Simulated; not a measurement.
# Simulated STM of Cr monolayer on Al(100), started antiferromagnetic, part 2 of 5

What would an STM show on Cr monolayer on Al(100), started antiferromagnetic at several biases?

Plane-wave DFT, PBE, built-in PAW (the session's first sound run).

So far, work function, upper face (eV): step 2 (relaxing the slab) 4.36.

### Step 3. Band densities for the images

This step: plane-wave DFT, PBE, built-in PAW; Tersoff-Hamann images.

In the Tersoff-Hamann model the current follows the density of the states between the Fermi level and the bias, at the tip's place. That density is a faint tail, so the mesh is dense, empty bands are added and converged tightly, and narrow windows give the spectrum.

Input file input.yaml:

```yaml
crystal:
  lattice:
    - [4.05, 0.0, 0.0]
    - [0.0, 4.05, 0.0]
    - [0.0, 0.0, 25.1]
  atoms:
    - { symbol: Al, position: [0.0, 0.0, 0.3386454183] }
    - { symbol: Al, position: [0.5, 0.5, 0.3386454183] }
    - { symbol: Al, position: [0.0, 0.5, 0.4193227092] }
    - { symbol: Al, position: [0.5, 0.0, 0.4193227092] }
    - { symbol: Al, position: [0.0, 0.0, 0.5026893476] }
    - { symbol: Al, position: [0.5, 0.5, 0.5026893487] }
    - { symbol: Al, position: [0.0, 0.5, 0.5855016071] }
    - { symbol: Al, position: [0.5, 0.0, 0.5855016071] }
    - { symbol: Cr, position: [0.0, 0.0, 0.6584416632], spin: 3.0 }
    - { symbol: Cr, position: [0.5, 0.5, 0.6584416406], spin: -3.0 }
magnetization:
  spin_polarized: true
kpoints:
  mp_grid: { grid: [16, 16, 1] }
hamiltonian:
  xc: pbe
scf:
  occupations: { method: fermi_dirac, width: 0.05 }
  convergence: { dr2_threshold: 1.0e-09 }
  n_extra_bands: 22
efield:
  axis: 3
  dipole_correction: true
  ramp_position: 0.97
  ramp_width: 0.06
output:
  band_densities:
    - { e_range: [-0.3, 0] }
    - { e_range: [-1.0, 0] }
    - { e_range: [-2.0, 0] }
    - { e_range: [0, 0.3] }
    - { e_range: [0, 1.0] }
    - { e_range: [0, 2.0] }
    - { e_range: [-2.0, -1.8] }
    - { e_range: [-1.8, -1.6] }
    - { e_range: [-1.6, -1.4] }
    - { e_range: [-1.4, -1.2] }
    - { e_range: [-1.2, -1.0] }
    - { e_range: [-1.0, -0.8] }
    - { e_range: [-0.8, -0.6] }
    - { e_range: [-0.6, -0.4] }
    - { e_range: [-0.4, -0.2] }
    - { e_range: [-0.2, 0.0] }
    - { e_range: [0.0, 0.2] }
    - { e_range: [0.2, 0.4] }
    - { e_range: [0.4, 0.6] }
    - { e_range: [0.6, 0.8] }
    - { e_range: [0.8, 1.0] }
    - { e_range: [1.0, 1.2] }
    - { e_range: [1.2, 1.4] }
    - { e_range: [1.4, 1.6] }
    - { e_range: [1.6, 1.8] }
    - { e_range: [1.8, 2.0] }
  band_residual_tolerance: 0.0001
  dos: { projected: true, e_range: [-5, 4] }
  write_potential: true
  write_density: true
  volumetric_format: npy
```

Command:

```console
dft run input.yaml --threads 4 --pin off --max-ram 6144MiB --backend cpu --events-out ev --progress --plain --runs-dir out
```

Numbers of over 12 decimals in the logs are rounded to 6 here.

The program printed:

```text
[...]
Crystal: 10 atoms, lattice volume = 411.703 Å³
Basis set: ecut = 420 eV, 8099 PW (Γ)
Bands: 48, of which v1, the nominal top of the filled ones, is band 26 counted from 1 (25 counted from 0)
Symmetry: 8 space group operations
k-points: 45 of 256
[...]
Starting moments: Σ|m| = 6 μB on 2 of 10 sites
[...]
SCF iter   1: F=—  HF=-11054.135527 eV  |F-HF|=—  |Δ(HF+E_count)|=         —  Δρ=2.57e-2 (↑2.57e-2 ↓2.56e-2)  dr2=3.86e1  dr2_m=1.92e-2  M=-0.004 μB ∫|m|=5.807 μB  β_m=0.30  ethr=3.10e-3  p=-0.000 e·Å  D=-8.26e-7 V/Å  ΔV_dip=0.00 eV  dr2_dipole=3.73e0  V_vac-E_F(+/−)=6.36/6.36 eV  ⟨swp⟩=8.5  Hψ=24064  notcnv=0  defer=358
[...]
SCF iter  14: F=-11051.791728 eV  HF=-11051.791728 eV  |F-HF|=1.09e-11  |Δ(HF+E_count)|=  2.02e-10  Δρ=5.71e-8 (↑3.91e-8 ↓5.71e-8)  dr2=2.84e-11  dr2_m=4.98e-12  M=0.000 μB ∫|m|=7.813 μB  ethr=1.00e-12  p=0.002 e·Å  D=8.61e-4 V/Å  ΔV_dip=-0.02 eV  dr2_dipole=1.85e-12  V_vac-E_F(+/−)=4.34/4.36 eV  ⟨swp⟩=24.8  Hψ=32024  notcnv=0
SCF 1 converged in 14 iterations: F = -11051.791728 eV  dr2 = 2.84e-11
[...]
SCF converged after 14 iterations
Magnetization: 0.0000 μB (26.0000 up, 26.0000 down)
Absolute magnetization: 7.8167 μB (∫|ρ↑−ρ↓|, with the PAW one-centre terms)
[...]
Per-site moments (μB) at R_I (Å): [(-0.019024, 1.181310), (0.019024, 1.181310), (-1.1826811897253769e-8, 1.181310), (-1.1826811771495581e-8, 1.181310), (0.014532, 1.181310), (-0.014532, 1.181310), (-1.8477307003811293e-8, 1.126090), (-1.847730711462136e-8, 1.126090), (3.388258, 1.126090), (-3.388256, 1.126090)]
Free energy (F): -11051.791728 eV
[...]
Internal energy: -11051.744450 eV  (E = F + TS)
E sigma→0 (E₀):  -11051.768089 eV
Entropy (-TS):   -0.047278 eV (-4.728 meV/atom)
Fermi energy:    1.045256 eV
Dipole field:    D = 0.000862 V/Å  (p = 0.001962 e·Å, saw-weighted, corrected)
Work function:   Φ+ = 4.3411 eV   Φ− = 4.3627 eV
[...]
--- Band table (eV; the first three rows and the last of 90) ---
  k-point 0 ↑: bands = [... 22 lower, 0.2519, 0.2519, 0.2958, 1.1236, 1.4590, 1.6570, 1.6570, 2.4556, ... 18 higher]
  k-point 1 ↑: bands = [... 22 lower, 0.2734, 0.3242, 0.7388, 1.1472, 1.4422, 1.6690, 1.8409, 2.5364, ... 18 higher]
  k-point 2 ↑: bands = [... 22 lower, 0.3377, 0.4073, 0.6630, 1.4571, 1.7038, 1.7703, 2.3086, 2.4615, ... 18 higher]
  k-point 44 ↓: bands = [... 22 lower, -0.3823, -0.3823, -0.0224, 0.0632, 0.3680, 0.3680, 0.8925, 1.8803, ... 18 higher]
--- Band densities, each state counted as filled ---
  window                                       electrons  max residual (eV)  cut levels
  e_range: [-0.3, 0]                 0.910156 + 0.910156             2.5e-6           0
  e_range: [-1, 0]                   3.109375 + 3.109375             2.5e-6           0
  e_range: [-2, 0]                   7.578125 + 7.578125             2.5e-6           0
  e_range: [0, 0.3]                  0.746094 + 0.746094             5.6e-6           0
  e_range: [0, 1]                    2.894531 + 2.894531             3.3e-5           0
  e_range: [0, 2]                    6.417969 + 6.417969             3.4e-5           0
  e_range: [-2, -1.8]                0.785156 + 0.785156             1.2e-6           0
  e_range: [-1.8, -1.6]              1.257812 + 1.257812             1.1e-6           0
  e_range: [-1.6, -1.4]              0.847656 + 0.847656             1.3e-6           0
  e_range: [-1.4, -1.2]              0.718750 + 0.718750             1.6e-6           0
  e_range: [-1.2, -1]                0.859375 + 0.859375             1.4e-6           0
  e_range: [-1, -0.8]                0.671875 + 0.671875             9.6e-7           0
  e_range: [-0.8, -0.6]              0.566406 + 0.566406             1.3e-6           0
  e_range: [-0.6, -0.4]              0.695312 + 0.695312             1.5e-6           0
  e_range: [-0.4, -0.2]              0.554688 + 0.554688             2.1e-6           0
  e_range: [-0.2, 0]                 0.621094 + 0.621094             2.5e-6           0
  e_range: [0, 0.2]                  0.410156 + 0.410156             5.6e-6           0
  e_range: [0.2, 0.4]                0.726562 + 0.726562             5.4e-6           0
  e_range: [0.4, 0.6]                0.535156 + 0.535156             3.3e-5           0
  e_range: [0.6, 0.8]                0.703125 + 0.703125             2.6e-5           0
  e_range: [0.8, 1]                  0.519531 + 0.519531             2.7e-5           0
  e_range: [1, 1.2]                  0.468750 + 0.468750             2.8e-5           0
  e_range: [1.2, 1.4]                0.718750 + 0.718750             3.4e-5           0
  e_range: [1.4, 1.6]                0.976562 + 0.976562             3.4e-5           0
  e_range: [1.6, 1.8]                0.632812 + 0.632812             3.4e-5           0
  e_range: [1.8, 2]                  0.726562 + 0.726562             2.9e-5           0
```

It took 92 s on 4 threads of Arm Neoverse V1, shared host; peak memory 2.2 GiB.

This step gave:

* energy at zero smearing: -11051.7681 eV
* work function, upper face: 4.341 eV
* work function, lower face: 4.363 eV
* dipole along the normal: 0.001962 e·Å
* decay constant at -0.3 V: 1.120 Å⁻¹
* decay constant at -1 V: 1.108 Å⁻¹
* decay constant at -2 V: 1.137 Å⁻¹
* decay constant at +0.3 V: 1.115 Å⁻¹
* decay constant at +1 V: 1.070 Å⁻¹
* decay constant at +2 V: 0.9127 Å⁻¹
* step between the vacuum levels: -0.02165 eV

Tip height over the top atom over a1 and a2. Constant current at the density 3.402e-06 e/Å^3, sample bias +0.3 V.

Values in Å, 12 rows by 16 columns, each cell a mean:
```
5.006 5.005 5.004 5.002 4.999 4.997 4.995 4.993 4.993 4.994 4.996 4.998 5.001 5.003 5.005 5.006
5.005 5.004 5.003 5.002 5.000 4.998 4.997 4.995 4.995 4.996 4.997 4.999 5.001 5.002 5.004 5.004
5.001 5.001 5.001 5.000 5.000 5.000 5.000 4.999 4.999 4.999 5.000 5.000 5.000 5.001 5.001 5.001
4.997 4.998 4.999 4.999 5.000 5.001 5.002 5.002 5.003 5.002 5.002 5.001 5.000 4.999 4.998 4.998
4.994 4.995 4.996 4.999 5.001 5.003 5.004 5.005 5.005 5.005 5.004 5.002 5.000 4.998 4.996 4.994
4.992 4.993 4.995 4.998 5.001 5.003 5.005 5.006 5.006 5.006 5.005 5.002 4.999 4.997 4.994 4.993
4.993 4.994 4.996 4.998 5.001 5.003 5.005 5.006 5.006 5.005 5.004 5.002 4.999 4.997 4.995 4.993
4.995 4.996 4.997 4.999 5.001 5.002 5.004 5.004 5.005 5.004 5.003 5.002 5.000 4.998 4.997 4.995
4.999 4.999 5.000 5.000 5.000 5.001 5.001 5.001 5.001 5.001 5.001 5.000 5.000 5.000 5.000 4.999
5.003 5.002 5.002 5.001 5.000 4.999 4.998 4.998 4.997 4.998 4.999 4.999 5.000 5.001 5.002 5.002
5.005 5.005 5.004 5.002 5.000 4.998 4.996 4.994 4.994 4.995 4.996 4.999 5.001 5.003 5.004 5.005
5.006 5.006 5.005 5.002 4.999 4.997 4.994 4.993 4.992 4.993 4.995 4.998 5.001 5.003 5.005 5.006
```
Columns: a1 from 0 to 0.967; rows upwards: a2 from 0 to 0.967.

Tip height over the top atom over a1 and a2. Constant current at the density 1.239e-05 e/Å^3, sample bias +1 V.

Ten even steps from '_' (4.988 Å) to '@' (5.010 Å), each cell a mean:
```
@@@@@@@@%%####++====::....__________....::====++####%%@@@@@@
@@@@@@%%%%##**++====--::....______....::--====++**##%%%%@@@@
%%%%%%%%####**++++==----::::......::::----==++++**####%%%%%%
##########****++++====------------------====++++****########
************++++++++++==================++++++++++**********
========++++++++++++++++++++++++++++++++++++++++++++++======
--------======++++******##############******++++======------
::::::::----==++++**####%%%%%%%%%%%%%%####**++++==----::::::
__......::--====++**##%%%%@@@@@@@@@@%%%%##**++====--::......
______..::::====++####%%@@@@@@@@@@@@@@%%####++====::::..____
______....::====++##%%%%@@@@@@@@@@@@@@%%%%##++====::....____
______....::====++####%%@@@@@@@@@@@@@@%%####++====::....____
____....::--====++**##%%%%@@@@@@@@@@%%%%##**++====--::....__
....::::----==++++**####%%%%%%%%%%%%%%####**++++==----::::..
----------====++++****##################****++++====--------
==========++++++++++**********************++++++++++========
++++++++++++++++++++++++==============++++++++++++++++++++++
########******++++======--------------======++++******######
%%%%%%%%####**++++==----::::::::::::::----==++++**####%%%%%%
@@@@@@%%%%##**++====--::......__......::--====++**##%%%%@@@@
@@@@@@@@%%####++====::::..__________..::::====++####%%@@@@@@
@@@@@@@@%%%%##++====::....__________....::====++##%%%%@@@@@@
```
Columns: a1 from 0 to 0.967; rows upwards: a2 from 0 to 0.967.

Tip height over the top atom over a1 and a2. Constant current at the density 1.756e-04 e/Å^3, sample bias -0.3 V.

Values in Å, 12 rows by 16 columns, each cell a mean:
```
3.023 3.020 3.015 3.008 2.998 2.987 2.978 2.972 2.970 2.974 2.982 2.992 3.003 3.012 3.018 3.022
3.016 3.015 3.012 3.006 2.999 2.992 2.986 2.981 2.980 2.983 2.989 2.996 3.003 3.009 3.013 3.016
3.004 3.004 3.004 3.003 3.002 3.000 2.997 2.996 2.996 2.997 2.998 3.001 3.003 3.004 3.004 3.004
2.990 2.991 2.995 2.999 3.003 3.006 3.008 3.009 3.009 3.009 3.007 3.005 3.001 2.997 2.993 2.990
2.975 2.979 2.985 2.994 3.003 3.011 3.016 3.019 3.019 3.018 3.014 3.007 2.999 2.990 2.982 2.977
2.968 2.972 2.981 2.992 3.002 3.012 3.019 3.023 3.024 3.021 3.016 3.008 2.998 2.986 2.976 2.970
2.970 2.974 2.982 2.992 3.003 3.012 3.018 3.022 3.023 3.020 3.015 3.008 2.998 2.987 2.978 2.972
2.980 2.983 2.989 2.996 3.003 3.009 3.013 3.016 3.016 3.015 3.012 3.006 2.999 2.992 2.986 2.981
2.996 2.997 2.998 3.001 3.003 3.004 3.004 3.004 3.004 3.004 3.004 3.003 3.002 3.000 2.997 2.996
3.009 3.009 3.007 3.005 3.001 2.997 2.993 2.990 2.990 2.991 2.995 2.999 3.003 3.006 3.008 3.009
3.019 3.018 3.014 3.007 2.999 2.990 2.982 2.977 2.975 2.979 2.985 2.994 3.003 3.011 3.016 3.019
3.024 3.021 3.016 3.008 2.998 2.986 2.976 2.970 2.968 2.972 2.981 2.992 3.002 3.012 3.019 3.023
```
Columns: a1 from 0 to 0.967; rows upwards: a2 from 0 to 0.967.

Tip height over the top atom over a1 and a2. Constant current at the density 1.172e-03 e/Å^3, sample bias -2 V, tip polarisation 0.4 along the up spin.

Values in Å, 12 rows by 16 columns, each cell a mean:
```
3.06 3.06 3.05 3.04 3.02 3.01 3.00 2.99 2.99 2.99 3.00 3.02 3.03 3.05 3.06 3.06
3.05 3.05 3.04 3.03 3.02 3.00 2.99 2.98 2.98 2.98 2.99 3.01 3.02 3.04 3.05 3.05
3.04 3.03 3.02 3.01 3.00 2.99 2.98 2.97 2.97 2.97 2.98 2.99 3.01 3.02 3.03 3.03
3.02 3.01 3.01 3.00 2.99 2.98 2.97 2.96 2.96 2.96 2.97 2.98 2.99 3.00 3.01 3.01
3.00 2.99 2.99 2.98 2.97 2.96 2.96 2.95 2.95 2.95 2.96 2.97 2.98 2.98 2.99 3.00
2.99 2.99 2.98 2.97 2.97 2.96 2.95 2.95 2.95 2.95 2.95 2.96 2.97 2.98 2.98 2.99
2.99 2.99 2.98 2.98 2.97 2.96 2.95 2.95 2.95 2.95 2.96 2.96 2.97 2.98 2.99 2.99
3.00 3.00 2.99 2.99 2.98 2.97 2.96 2.95 2.95 2.96 2.96 2.97 2.98 2.99 3.00 3.00
3.02 3.02 3.01 3.00 2.99 2.98 2.97 2.97 2.96 2.97 2.98 2.99 3.00 3.01 3.02 3.02
3.04 3.04 3.03 3.02 3.01 2.99 2.98 2.98 2.97 2.98 2.99 3.00 3.01 3.03 3.04 3.04
3.06 3.06 3.05 3.03 3.02 3.00 2.99 2.98 2.98 2.99 3.00 3.01 3.03 3.04 3.05 3.06
3.07 3.06 3.05 3.04 3.03 3.01 3.00 2.99 2.99 2.99 3.00 3.02 3.03 3.05 3.06 3.07
```
Columns: a1 from 0 to 0.967; rows upwards: a2 from 0 to 0.967.

Density over a1 and a2. Constant height 5 Å over the top atom, sample bias +2 V, tip polarisation 0.4 along the up spin.

Ten even steps from '0' (4.93 × 1e-5 e/Å³) to '9' (5.26 × 1e-5 e/Å³), each cell a mean:
```
999998776544333333344567789999
999988766544333333344566788999
998887765543332223334556778889
888777655443322222334455677788
777766554433222222233445566777
666655443332211111223334455666
555544433222111111122233444555
444443332211110001111223334444
333333222111000000011122233333
333322221110000000001112222333
333222221110000000001112222233
333322221110000000001112222333
333333222111000000011122233333
444433322211100000111222333444
555444333221111111112233344455
666555443322211111222334455566
777666554332222222223345566677
888776655433322222333455667788
888887665543322222334556678888
999988766544333233344566788999
999988776544333333344567788999
999998776554333333345567789999
```
Columns: a1 from 0 to 0.967; rows upwards: a2 from 0 to 0.967.

The local density of states 4 A over the top atom by energy, zero at the Fermi level; values in e/(Å³ eV):

```csv
energy (eV),mean over the cell,over the first top atom,over the second top atom,over Cr (atom 9),over Al (atom 7)
-1.90,7.1e-6,6.6e-6,6.6e-6,6.6e-6,7.4e-6
-1.70,9.8e-6,8.2e-6,8.2e-6,8.2e-6,1.1e-5
-1.50,1.8e-5,1.6e-5,1.6e-5,1.6e-5,2.0e-5
-1.30,1.6e-5,1.4e-5,1.4e-5,1.4e-5,1.7e-5
-1.10,3.7e-5,3.9e-5,3.9e-5,3.9e-5,3.5e-5
-0.90,5.7e-5,5.6e-5,5.6e-5,5.6e-5,5.7e-5
-0.70,1.3e-4,1.3e-4,1.3e-4,1.3e-4,1.3e-4
-0.50,1.9e-4,1.9e-4,1.9e-4,1.9e-4,1.9e-4
-0.30,8.7e-5,8.9e-5,8.9e-5,8.9e-5,8.6e-5
-0.10,7.1e-5,7.2e-5,7.2e-5,7.2e-5,6.9e-5
0.10,9.4e-5,9.7e-5,9.7e-5,9.7e-5,9.1e-5
0.30,1.5e-4,1.5e-4,1.5e-4,1.5e-4,1.4e-4
0.50,7.4e-5,8.0e-5,8.0e-5,8.0e-5,6.7e-5
0.70,1.5e-4,1.6e-4,1.6e-4,1.6e-4,1.3e-4
0.90,8.2e-5,8.3e-5,8.3e-5,8.3e-5,7.9e-5
1.10,8.2e-5,8.1e-5,8.1e-5,8.1e-5,8.2e-5
1.30,1.3e-4,1.2e-4,1.2e-4,1.2e-4,1.3e-4
1.50,2.4e-4,2.3e-4,2.3e-4,2.3e-4,2.5e-4
1.70,3.4e-4,3.5e-4,3.5e-4,3.5e-4,3.3e-4
1.90,2.6e-4,2.7e-4,2.7e-4,2.7e-4,2.5e-4
```

Table of spin polarisation of the vacuum states at 4 A by energy, zero at the Fermi level:

```csv
energy (eV),mean over the cell,over the first top atom,over the second top atom,over Cr (atom 9),over Al (atom 7)
-1.90,-1.4e-7,-0.145,0.145,-0.145,-1.2e-8
-1.70,-8.5e-7,-0.133,0.133,-0.133,-7.3e-7
-1.50,6.7e-7,-0.353,0.353,-0.353,6.1e-7
-1.30,1.9e-7,-0.0169,0.0169,-0.0169,5.0e-8
-1.10,2.3e-7,0.381,-0.381,0.381,1.6e-7
-0.90,-6.0e-7,0.143,-0.143,0.143,-6.1e-7
-0.70,2.3e-7,0.145,-0.145,0.145,1.9e-7
-0.50,2.5e-7,0.204,-0.204,0.204,2.7e-7
-0.30,1.3e-7,0.241,-0.241,0.241,8.0e-8
-0.10,5.8e-7,0.425,-0.425,0.425,6.9e-7
0.10,2.8e-7,0.501,-0.501,0.501,5.1e-7
0.30,-4.8e-8,0.688,-0.688,0.688,1.3e-7
0.50,5.1e-8,0.674,-0.674,0.674,-1.5e-6
0.70,2.6e-7,0.564,-0.564,0.564,-1.0e-6
0.90,5.1e-8,0.101,-0.101,0.101,-2.5e-7
1.10,4.0e-7,0.319,-0.319,0.319,-1.9e-6
1.30,-2.8e-7,0.0869,-0.0869,0.0869,-1.8e-7
1.50,-5.8e-7,-0.0135,0.0135,-0.0135,-9.5e-7
1.70,-2.0e-8,-0.0783,0.0783,-0.0783,-2.9e-7
1.90,2.5e-7,-0.161,0.161,-0.161,5.8e-7
```

States from -1 to 0 eV. Planar mean of the window's density against height over the top atom:

```csv
height over the top atom (Å),planar mean of the window's density (e/Å³)
1.50,0.0168
1.75,0.0111
2.00,0.00703
2.25,0.00435
2.50,0.00264
2.75,0.00158
3.00,9.4e-4
3.25,5.5e-4
3.50,3.2e-4
3.75,1.9e-4
4.00,1.1e-4
4.25,6.1e-5
4.50,3.5e-5
4.75,2.0e-5
5.00,1.1e-5
5.25,6.3e-6
5.50,3.5e-6
5.75,2.0e-6
6.00,1.1e-6
6.25,6.1e-7
6.50,3.4e-7
6.75,1.9e-7
7.00,1.0e-7
```

Projected DOS per atom over height of the atomic layer and energy from the Fermi level. Layers: Al2 Al2 Al2 Al2 Cr2 from below.

Values in states/eV, 22 rows by 5 columns, each cell a mean:
```
0.42 0.39 0.39 0.35 0.30
0.62 0.62 0.57 0.49 0.58
0.59 0.43 0.45 0.50 0.82
0.54 0.46 0.44 0.45 1.36
0.53 0.52 0.41 0.37 2.60
0.50 0.40 0.43 0.27 1.80
0.47 0.38 0.40 0.29 1.79
0.41 0.38 0.40 0.35 1.09
0.57 0.40 0.41 0.48 1.23
0.51 0.34 0.36 0.47 0.95
0.55 0.40 0.41 0.51 1.07
0.47 0.32 0.38 0.41 1.30
0.53 0.40 0.42 0.29 2.19
0.44 0.34 0.38 0.20 3.47
0.46 0.38 0.35 0.39 2.31
0.44 0.36 0.35 0.45 0.94
0.47 0.35 0.42 0.46 0.65
0.38 0.33 0.34 0.44 0.43
0.34 0.35 0.34 0.47 0.28
0.27 0.29 0.29 0.39 0.18
0.34 0.33 0.33 0.48 0.18
0.28 0.29 0.30 0.39 0.13
```
Columns: height of the atomic layer (Å) from 8.5 to 16.5 (not evenly spaced); rows upwards: energy from the Fermi level (eV) from -4.97 to 3.92.

Site moment by atom:

```csv
atom,site moment (μB)
Al1,-0.02
Al2,0.02
Al3,0.00
Al4,0.00
Al5,0.01
Al6,-0.01
Al7,0.00
Al8,0.00
Cr9,3.39
Cr10,-3.39
```

(Part 2 of 5 ends here.)

[Logs are printed without paths, hosts, clocks, repeated set-up lines and the standing remarks that a program may print on its own settings, such as how far it seeks lower states.]

[Hosts, paths, dates, database ids (printed as entryN), source tags and the programs' standing remarks are cut or masked in the printed files.]
